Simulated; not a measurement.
## Simulated STM of Cr(110)-(2x1)-Ge surface alloy

What would an STM show on Cr(110)-(2x1)-Ge surface alloy at several biases?

Program: an electronic-structure code. Level of theory: plane-wave DFT, r2SCAN, built-in PAW, in the first sound run; inputs show where later runs differ. Results are calculated unless marked as measured.

This is a report of a sequence of runs, with most program output left out.

## (1) The structure

The cell holds 8 atoms: 7 Cr and 1 Ge. Its edges and angles: a = 4.988 Å, b = 2.494 Å, c = 23.409 Å, α = 90.0°, β = 90.0°, γ = 70.5°. Vacuum lies along c.

## (2) Relaxing the slab

The structure is relaxed first, because levels and dipoles at a surface follow the positions of the outer atoms.

input.yaml reads:

```yaml
crystal:
  lattice:
    - [4.9883063258, 0.0, 0.0]
    - [0.8313843876, 2.3515101531, 0.0]
    - [0.0, 0.0, 23.4094025895]
  atoms:
    - { symbol: Cr, position: [0.0, 0.0, 0.3631019616] }
    - { symbol: Cr, position: [0.5, 0.0, 0.3631019616] }
    - { symbol: Cr, position: [0.25, 0.5, 0.4500955327] }
    - { symbol: Cr, position: [0.75, 0.5, 0.4500955327] }
    - { symbol: Cr, position: [0.0, 0.0, 0.5370891039] }
    - { symbol: Cr, position: [0.5, 0.0, 0.5370891039] }
    - { symbol: Cr, position: [0.25, 0.5, 0.6240826751] }
    - { symbol: Ge, position: [0.75, 0.5, 0.6368980384] }
kpoints:
  mp_grid: { grid: [6, 12, 1] }
hamiltonian:
  xc: r2scan
scf:
  occupations: { method: fermi_dirac, width: 0.1 }
  convergence: { dr2_threshold: 1.0e-08 }
efield:
  axis: 3
  dipole_correction: true
  ramp_position: 0.97
  ramp_width: 0.06
relax:
  f_tol: 0.015
  max_steps: 90
  constraints: [{ sites: [0, 1, 2, 3] }]
output:
  write_potential: true
  write_density: true
  volumetric_format: npy
```

The run is started by

```sh
> dft run input.yaml --threads 4 --pin off --max-ram 6144MiB --backend cpu --events-out ev --progress --plain --runs-dir out
```

Elapsed: 3.9 min, on 4 threads of Arm Neoverse V1, shared host; peak memory 1.8 GiB.

This run has no spin polarisation, although Cr can carry a moment.

Relaxation path:

```csv
step,energy less that of the first step (eV),largest force component (eV/Å)
1,0.0000,1.1878
2,-0.1870,0.4400
3,-0.2137,0.1091
4,-0.2159,0.0256
5,-0.2160,0.0028
```

Forces are held to the 2 operations that the run works with; a distortion that breaks them can't arise in this run.

The atoms that moved most (Å):

```csv
atom,dx,dy,dz,length
Cr7,0.000,0.000,-0.238,0.238
Ge8,0.000,0.000,-0.218,0.218
Cr6,0.029,0.055,-0.056,0.083
Cr5,-0.029,-0.055,-0.056,0.083
```

This step gave:

```
energy at zero smearing        : -27975.8701 eV
work function, upper face      : 4.278 eV
work function, lower face      : 4.959 eV
dipole along the normal        : 0.04412 e·Å
step between the vacuum levels : -0.6806 eV
```

The relaxation took 5 steps and lowered the energy by 0.22 eV; the largest force on the free atoms ends at 0.0028 eV/Å.

The work function of the upper face is 4.28 eV.

## (3) Band densities for the images

This step: plane-wave DFT, r2SCAN, built-in PAW; Tersoff-Hamann images.

In the Tersoff-Hamann model the current follows the density of the states between the Fermi level and the bias, at the tip's place. That density is a faint tail, so the mesh is dense, empty bands are added and converged tightly, and narrow windows give the spectrum.

input.yaml reads:

```yaml
crystal:
  lattice:
    - [4.9883063258, 0.0, 0.0]
    - [0.8313843876, 2.3515101531, 0.0]
    - [0.0, 0.0, 23.4094025895]
  atoms:
    - { symbol: Cr, position: [0.0, 0.0, 0.3631019616] }
    - { symbol: Cr, position: [0.5, 0.0, 0.3631019616] }
    - { symbol: Cr, position: [0.25, 0.5, 0.4500955327] }
    - { symbol: Cr, position: [0.75, 0.5, 0.4500955327] }
    - { symbol: Cr, position: [-0.001853986, -0.0232467012, 0.5347128803] }
    - { symbol: Cr, position: [0.501853986, 0.0232467012, 0.5347128803] }
    - { symbol: Cr, position: [0.25, 0.5, 0.6139015182] }
    - { symbol: Ge, position: [0.75, 0.5, 0.6275788891] }
kpoints:
  mp_grid: { grid: [14, 26, 1] }
hamiltonian:
  xc: r2scan
scf:
  occupations: { method: fermi_dirac, width: 0.05 }
  convergence: { dr2_threshold: 1.0e-09 }
  n_extra_bands: 18
efield:
  axis: 3
  dipole_correction: true
  ramp_position: 0.97
  ramp_width: 0.06
output:
  band_densities:
    - { e_range: [-0.05, 0] }
    - { e_range: [-0.4, 0] }
    - { e_range: [-1.2, 0] }
    - { e_range: [0, 0.05] }
    - { e_range: [0, 0.4] }
    - { e_range: [0, 1.2] }
    - { e_range: [-2.0, -1.8] }
    - { e_range: [-1.8, -1.6] }
    - { e_range: [-1.6, -1.4] }
    - { e_range: [-1.4, -1.2] }
    - { e_range: [-1.2, -1.0] }
    - { e_range: [-1.0, -0.8] }
    - { e_range: [-0.8, -0.6] }
    - { e_range: [-0.6, -0.4] }
    - { e_range: [-0.4, -0.2] }
    - { e_range: [-0.2, 0.0] }
    - { e_range: [0.0, 0.2] }
    - { e_range: [0.2, 0.4] }
    - { e_range: [0.4, 0.6] }
    - { e_range: [0.6, 0.8] }
    - { e_range: [0.8, 1.0] }
    - { e_range: [1.0, 1.2] }
    - { e_range: [1.2, 1.4] }
    - { e_range: [1.4, 1.6] }
    - { e_range: [1.6, 1.8] }
    - { e_range: [1.8, 2.0] }
  band_residual_tolerance: 0.0001
  dos: { projected: true, e_range: [-5, 4] }
  write_potential: true
  write_density: true
  volumetric_format: npy
```

Wall time 10 min (4 threads); peak memory 4.9 GiB.

This step gave:

| Item | Value |
| --- | --- |
| energy at zero smearing | -27975.8661 eV |
| work function, upper face | 4.277 eV |
| work function, lower face | 4.947 eV |
| dipole along the normal | 0.04345 e·Å |
| decay constant at -0.05 V | 1.188 Å⁻¹ |
| decay constant at -0.4 V | 1.190 Å⁻¹ |
| decay constant at -1.2 V | 1.234 Å⁻¹ |
| decay constant at +0.05 V | 1.165 Å⁻¹ |
| decay constant at +0.4 V | 1.134 Å⁻¹ |
| decay constant at +1.2 V | 1.107 Å⁻¹ |
| step between the vacuum levels | -0.6702 eV |

Tip height over the top atom over a1 and a2. Constant current at the density 1.251e-05 e/Å^3, sample bias +0.05 V.

Values in Å, 12 rows by 16 columns, each cell a mean:
```
3.01 3.08 3.13 3.16 3.17 3.15 3.12 3.06 2.98 2.89 2.81 2.76 2.74 2.77 2.83 2.92
3.01 3.08 3.13 3.16 3.17 3.15 3.12 3.06 2.97 2.89 2.80 2.75 2.74 2.77 2.84 2.92
3.01 3.08 3.13 3.16 3.17 3.15 3.12 3.06 2.97 2.88 2.80 2.74 2.73 2.77 2.84 2.92
3.01 3.08 3.13 3.16 3.17 3.16 3.12 3.06 2.97 2.88 2.80 2.74 2.72 2.76 2.83 2.92
3.01 3.08 3.13 3.16 3.17 3.16 3.12 3.06 2.97 2.88 2.80 2.73 2.72 2.75 2.83 2.91
3.01 3.08 3.13 3.16 3.17 3.16 3.12 3.07 2.98 2.89 2.80 2.74 2.71 2.75 2.82 2.91
3.00 3.07 3.13 3.16 3.17 3.16 3.12 3.07 2.98 2.89 2.81 2.74 2.71 2.74 2.81 2.90
3.00 3.07 3.13 3.16 3.17 3.16 3.12 3.07 2.98 2.90 2.82 2.75 2.72 2.74 2.81 2.90
3.00 3.07 3.12 3.16 3.17 3.16 3.12 3.07 2.99 2.90 2.82 2.76 2.72 2.75 2.81 2.90
3.00 3.07 3.12 3.16 3.17 3.16 3.12 3.07 2.99 2.91 2.82 2.76 2.73 2.75 2.81 2.90
3.00 3.07 3.13 3.16 3.17 3.16 3.12 3.07 2.99 2.90 2.82 2.76 2.74 2.76 2.82 2.90
3.01 3.07 3.13 3.16 3.17 3.16 3.12 3.07 2.98 2.90 2.82 2.76 2.74 2.77 2.83 2.91
```
Columns: a1 from 0 to 0.95; rows upwards: a2 from 0 to 0.95.

Tip height over the top atom over a1 and a2. Constant current at the density 5.426e-06 e/Å^3, sample bias +0.4 V.

Ten even steps from '_' (4.21 Å) to '@' (4.66 Å):
```
**##%%@@@@@@@@@@%%##**==--..______..--==
**##%%@@@@@@@@@@%%##**==--..______..--==
**##%%@@@@@@@@@@%%##**==--..______..--==
**##%%@@@@@@@@@@%%##**==--..______..--==
**##%%@@@@@@@@@@%%##**==--..______..--==
**##%%@@@@@@@@@@%%##**==--..______..--==
**##%%@@@@@@@@@@%%##**==--..______..--==
**##%%@@@@@@@@@@%%##**==--..______..--==
**##%%@@@@@@@@@@%%##**==--..______..--==
**##%%@@@@@@@@@@%%##**==--..______..--==
**##%%@@@@@@@@@@%%##**==--..______..--==
**##%%@@@@@@@@@@%%##**==--..______..--==
**##%%@@@@@@@@@@%%##**==--..______..--==
**##%%@@@@@@@@@@%%##**==--..______..--==
**##%%@@@@@@@@@@%%##**==--..______..--==
**##%%@@@@@@@@@@%%##**==--..______..--==
**##%%@@@@@@@@@@%%##**==--..______..--==
**##%%@@@@@@@@@@%%##**==--..______..--==
**##%%@@@@@@@@@@%%##**==--..______..--==
**##%%@@@@@@@@@@%%##**==--..______..--==
```
Columns: a1 from 0 to 0.95; rows upwards: a2 from 0 to 0.95.

Tip height over the top atom over a1 and a2. Constant current at the density 2.770e-06 e/Å^3, sample bias -0.4 V.

Ten even steps from '_' (4.30 Å) to '@' (4.63 Å):
```
**##%%@@@@@@@@@@%%##**==--..______..--==
**##%%@@@@@@@@@@%%##**==--..______..--==
**##%%@@@@@@@@@@%%##**==::..______..--==
**##%%@@@@@@@@@@%%##**==::..______..--==
**##%%@@@@@@@@@@%%##**==::..______..--==
**##%%@@@@@@@@@@%%##**==::..______..--==
**##%%@@@@@@@@@@%%##**==::..______..::==
**##%%@@@@@@@@@@%%##**==::..______..::==
**##%%@@@@@@@@@@%%##**==::..______..::==
**##%%@@@@@@@@@@%%##**==::..______..::==
**##%%@@@@@@@@@@%%##**==::..______..::==
**##%%@@@@@@@@@@%%##**==::..______..::==
**##%%@@@@@@@@@@%%##**==::..______..::==
**##%%@@@@@@@@@@%%##**==--..______..::==
**##%%@@@@@@@@@@%%##**==--..______..::==
**##%%@@@@@@@@@@%%##**==--..______..::==
**##%%@@@@@@@@@@%%##**==--..______..::==
**##%%@@@@@@@@@@%%##**==--..______..--==
**##%%@@@@@@@@@@%%##**==--..______..--==
**##%%@@@@@@@@@@%%##**==--..______..--==
```
Columns: a1 from 0 to 0.95; rows upwards: a2 from 0 to 0.95.

Tip height over the top atom over a1 and a2. Constant current at the density 4.601e-06 e/Å^3, sample bias -1.2 V.

Values in Å, 12 rows by 16 columns, each cell a mean:
```
4.51 4.55 4.58 4.60 4.61 4.60 4.57 4.54 4.49 4.44 4.40 4.37 4.35 4.37 4.40 4.45
4.50 4.55 4.58 4.60 4.60 4.60 4.58 4.54 4.49 4.45 4.40 4.37 4.35 4.37 4.41 4.45
4.50 4.54 4.58 4.60 4.60 4.60 4.58 4.54 4.49 4.45 4.40 4.37 4.36 4.37 4.41 4.45
4.50 4.54 4.58 4.60 4.60 4.59 4.57 4.54 4.49 4.45 4.40 4.37 4.36 4.37 4.41 4.45
4.51 4.55 4.58 4.59 4.60 4.59 4.57 4.54 4.49 4.45 4.41 4.37 4.36 4.38 4.41 4.45
4.51 4.55 4.58 4.59 4.60 4.59 4.57 4.54 4.49 4.45 4.41 4.37 4.36 4.38 4.41 4.46
4.51 4.55 4.58 4.60 4.60 4.59 4.57 4.54 4.49 4.45 4.40 4.37 4.36 4.38 4.41 4.46
4.51 4.55 4.58 4.60 4.60 4.59 4.57 4.54 4.49 4.44 4.40 4.37 4.36 4.38 4.41 4.46
4.51 4.55 4.58 4.60 4.60 4.59 4.57 4.54 4.49 4.44 4.40 4.37 4.36 4.38 4.41 4.46
4.51 4.55 4.58 4.60 4.60 4.59 4.57 4.54 4.49 4.44 4.40 4.37 4.36 4.37 4.41 4.45
4.51 4.55 4.58 4.60 4.60 4.60 4.57 4.54 4.49 4.44 4.40 4.37 4.35 4.37 4.41 4.45
4.51 4.55 4.58 4.60 4.61 4.60 4.57 4.54 4.49 4.44 4.40 4.36 4.35 4.37 4.41 4.45
```
Columns: a1 from 0 to 0.95; rows upwards: a2 from 0 to 0.95.

Density over a1 and a2. Constant height 4.5 Å over the top atom, sample bias +1.2 V.

Ten even steps from '0' (1.15 × 1e-5 e/Å³) to '9' (2.27 × 1e-5 e/Å³):
```
46789998764310000013
46789998764310000013
46789998764310000013
46789998764310000023
46789998764320000123
46789998764321000123
46789998764321000123
46789998764321000123
46799998764321000123
46799999764321000123
46789999764321000123
46789998764321000123
46789998764321000123
46789998764321000123
46789998764321000023
46789998764320000013
46789998764310000013
46789998764310000013
46789998764310000013
46789998764310000013
```
Columns: a1 from 0 to 0.95; rows upwards: a2 from 0 to 0.95.

The local density of states 4 A over the top atom by energy, zero at the Fermi level; values in e/(Å³ eV):

```csv
energy (eV),mean over the cell,over Ge (atom 8),over Cr (atom 7)
-1.90,5.0e-6,6.3e-6,4.1e-6
-1.70,8.6e-6,9.1e-6,8.2e-6
-1.50,6.9e-6,7.3e-6,6.7e-6
-1.30,6.0e-6,6.5e-6,5.7e-6
-1.10,4.4e-6,5.2e-6,4.0e-6
-0.90,7.0e-6,8.0e-6,6.3e-6
-0.70,7.0e-6,6.4e-6,7.8e-6
-0.50,1.5e-5,8.7e-6,2.1e-5
-0.30,1.9e-5,1.1e-5,2.7e-5
-0.10,2.7e-5,1.7e-5,3.7e-5
-0.03,2.3e-5,1.2e-5,3.3e-5
0.03,2.5e-5,1.4e-5,3.5e-5
0.10,3.9e-5,2.2e-5,5.6e-5
0.30,4.6e-5,2.1e-5,7.3e-5
0.50,3.2e-5,1.9e-5,4.6e-5
0.70,4.5e-5,3.1e-5,6.2e-5
0.90,4.4e-5,3.7e-5,5.5e-5
1.10,5.1e-5,4.3e-5,6.4e-5
1.30,5.2e-5,5.1e-5,5.8e-5
1.50,6.8e-5,7.6e-5,6.5e-5
1.70,6.1e-5,7.1e-5,5.5e-5
1.90,8.0e-5,7.7e-5,8.8e-5
```

States from 0 to 0.4 eV. Table of planar mean of the window's density by height over the top atom:

```csv
height over the top atom (Å),planar mean of the window's density (e/Å³)
1.50,0.00335
1.75,0.00212
2.00,0.00130
2.25,7.9e-4
2.50,4.7e-4
2.75,2.8e-4
3.00,1.6e-4
3.25,9.2e-5
3.50,5.3e-5
3.75,3.0e-5
4.00,1.7e-5
4.25,9.6e-6
4.50,5.4e-6
4.75,3.1e-6
5.00,1.7e-6
5.25,9.7e-7
5.50,5.5e-7
5.75,3.1e-7
6.00,1.8e-7
6.25,9.9e-8
6.50,5.6e-8
6.75,3.2e-8
7.00,1.8e-8
```

Projected DOS per atom over height of the atomic layer and energy from the Fermi level. Layers: Cr2 Cr2 Cr2 CrGe from below.

Ten even steps from '_' (0.16 states/eV) to '@' (3.09 states/eV), each cell a mean:
```
******::
@@@@%%==
%%%%##++
****++--
++--==::
==::::..
--......
==......
==....::
##::::::
**----::
**==**==
======..
++%%**::
::--++--
..::::..
::==::::
..==--..
..----..
__::::__
__....__
________
```
Columns: height of the atomic layer (Å) from 8.5 to 14.5; rows upwards: energy from the Fermi level (eV) from -4.97 to 2.03.

Band density in the ca plane at fractional y = 0.500, with atoms of Cr and Ge within 0.2 Å of it.

Values in units of 1e-2 Å⁻³, 7 rows by 16 columns, each cell a mean:
```
0.1 0.3 0.2 0.2 0.3 0.1 0.1 0.0 0.1 0.1 0.0 0.0 0.0 0.0 0.0 0.0
0.1 0.1 0.1 0.5 1.6 0.1 0.1 0.0 0.1 0.1 0.0 0.0 0.0 0.0 0.0 0.0
0.1 0.3 0.2 0.2 0.5 0.1 0.1 0.0 0.1 0.1 0.0 0.0 0.0 0.0 0.0 0.0
0.1 0.4 0.2 0.1 0.1 0.1 0.1 0.1 0.1 0.1 0.0 0.0 0.0 0.0 0.0 0.0
0.1 0.2 0.1 0.4 1.1 0.1 0.1 0.9 1.2 0.1 0.0 0.0 0.0 0.0 0.0 0.0
0.1 0.2 0.1 0.5 1.5 0.1 0.1 1.3 1.7 0.1 0.0 0.0 0.0 0.0 0.0 0.0
0.1 0.4 0.2 0.1 0.2 0.1 0.1 0.1 0.2 0.1 0.0 0.0 0.0 0.0 0.0 0.0
```
Columns run along c (16.0 Å, from fractional 0.28 to 0.96 of the cell), rows up along a (5.0 Å). Atoms in or near the plane, at fractional coordinates: Cr at (0.45, 0.25), Cr at (0.45, 0.75), Cr at (0.61, 0.25), Ge at (0.63, 0.75).

Band density in the ca plane at fractional y = 0.500, with atoms of Cr and Ge within 0.2 Å of it.

Ten steps, logarithmic in the rise over the least value, from '0' (0.00 Å⁻³) to '9' (0.42 Å⁻³), each cell a mean:
```
12334432222332112211112221100000000000000000
12234432234653211111111121100000000000000000
11233332236875211111112211100000000000000000
11233332236875211111112211100000000000000000
12234432234653211111111121100000000000000000
12334432222332112211112221100000000000000000
12334432222321112211233321100000000000000000
11234432223542111111356432100000000000000000
11233332235764211112588642110000000000000000
11223332346885211013699853110000000000000000
11233332235764211112588642110000000000000000
11234432223442111111356432100000000000000000
12334432222221112211233321100000000000000000
```
Columns run along c (16.0 Å, from fractional 0.28 to 0.96 of the cell), rows up along a (5.0 Å). Atoms in or near the plane, at fractional coordinates: Cr at (0.45, 0.25), Cr at (0.45, 0.75), Cr at (0.61, 0.25), Ge at (0.63, 0.75).

Band density in the ca plane at fractional y = 0.500, with atoms of Cr and Ge within 0.2 Å of it.

Ten steps, logarithmic in the rise over the least value, from '0' (0.0 Å⁻³) to '9' (1.5 Å⁻³), each cell a mean:
```
11234442222332222221112322100000000000000000
11234432234653222221111222100000000000000000
11233332347885321111111222100000000000000000
11233332346875321111111122100000000000000000
11234432234653222221111222100000000000000000
11234442222432222221112322100000000000000000
11234443222332222222223322100000000000000000
11234432223542222222355532100000000000000000
11234332235764221123688742100000000000000000
11233332247885321123699842100000000000000000
11234332235764221123688742100000000000000000
11234432223542222222355532100000000000000000
11234443222322222222223322100000000000000000
```
Columns run along c (16.0 Å, from fractional 0.28 to 0.96 of the cell), rows up along a (5.0 Å). Atoms in or near the plane, at fractional coordinates: Cr at (0.45, 0.25), Cr at (0.45, 0.75), Cr at (0.61, 0.25), Ge at (0.63, 0.75).

By hand: a state at energy E under a flat barrier decays with κ = 0.512 √(barrier in eV) Å⁻¹. For the window at +0.05 V the mean barrier is 4.28 − (+0.03) = 4.25 eV, so κ = 1.06 Å⁻¹ for states at the zone centre; the fit gives 1.16 Å⁻¹. It is larger, as for states with momentum along the surface, which decay faster.

Over the biases and setpoints the corrugation runs from 0.25 to 0.58 Å.

(Continued in part 2 of 2.)

[Logs are printed without paths, hosts, clocks, repeated set-up lines and the standing remarks that a program may print on its own settings, such as how far it seeks lower states.]

[Hosts, paths, dates, database ids (printed as entryN), source tags and the programs' standing remarks are cut or masked in the printed files.]
